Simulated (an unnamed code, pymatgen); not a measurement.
# From a powder pattern to the unit cell

The list is the powder pattern of one crystalline phase, taken with Mo Kα1 X-rays, λ = 0.7093 Å. Its formula is CaAl2Pb2.

Calculated pattern (pymatgen): kinematic powder X-ray diffraction, neutral independent atoms without anomalous dispersion, Lorentz-polarisation factor of an unpolarised beam without monochromator, isotropic B of 0.28 Å² (Pb), 0.49 Å² (Ca) and 0.46 Å² (Al). Listed are lines of intensity 2 or more between 2° and 35°, the first 28.

2θ in degrees (relative intensity): 10.023 (100), 10.531 (29), 12.495 (68), 13.692 (55), 14.677 (12), 15.825 (2.7), 16.368 (72), 17.304 (66), 19.410 (36), 20.900 (3.1), 21.153 (12), 21.890 (29), 22.132 (19), 23.150 (27), 25.141 (3.2), 25.284 (17), 25.493 (42), 25.774 (16), 27.584 (13), 28.673 (2.6), 28.862 (19), 29.417 (6.3), 29.601 (8.2), 29.968 (7.7), 30.385 (5.8), 30.917 (12), 31.383 (2.5), 32.242 (10)

Find the lattice, the cell and the symmetry.

A cell with tetragonal axes accounts for every line: 1/d² = (h² + k²)/a² + l²/c². Least squares over the listed lines gives 1/a² = 0.056484 and 1/c² = 0.004185 Å⁻².

```
2θ (°)  1/d² obs  hkl  1/d² calc
10.023   0.06067  101    0.06067
10.531   0.06696  004    0.06696
12.495   0.09416  103    0.09415
13.692   0.11297  110    0.11297
14.677   0.12972  112    0.12971
15.825   0.15067  006    0.15067
16.368   0.16111  105    0.16111
17.304   0.17992  114    0.17993
19.410   0.22594  200    0.22594
20.900   0.26156  107    0.26156
21.153   0.26786  008    0.26785
21.890   0.28661  211    0.28660
22.132   0.29291  204    0.29290
23.150   0.32010  213    0.32009
25.141   0.37660  206    0.37660
25.284   0.38083  118    0.38082
25.493   0.38704  215    0.38705
25.774   0.39548  109    0.39548
```

(The table shows the first 18 lines; the rest index alike.) Cell: a = 4.2076 Å, c = 15.4577 Å; volume 273.7 Å³.

All indices obey h+k+l=2n, so the lattice is body-centred (I). The space group sets no further condition on zones or rows. Absences alone leave I4, I-4, I4/m, I422, I4mm, I-4m2, I-42m and I4/mmm; intensities must choose among them.

In the model, 2 formula units of CaAl2Pb2 fill the cell, 27.4 Å³ a site, density 6.17 g/cm³.

The pattern was computed from this structure, CaAl2Pb2, I4/mmm (no. 139):

```
site  atom    x    y       z
  4e    Pb  1/2  1/2  0.1159
  2a    Ca    0    0       0
  4d    Al    0  1/2     1/4
```

A made-up structure: cell and coordinates come from a PBE relaxation of a made-up starting structure.

Wall times of the underlying runs (CaAl2Pb2), all on 4 threads of Arm Neoverse V2, shared host:

| program | run | level | atoms | k-mesh | cutoff | wall time |
| --- | --- | --- | --- | --- | --- | --- |
| pymatgen | X-ray powder pattern | – | – | – | – | 1.3 s |
| unnamed code | cell relaxation | PBE | 5 | 8×8×8 | 420 eV | 32 s |

[Logs are printed without paths, hosts, clocks, repeated set-up lines and the standing remarks that a program may print on its own settings, such as how far it seeks lower states.]

[A formula made up here can match a known compound.]
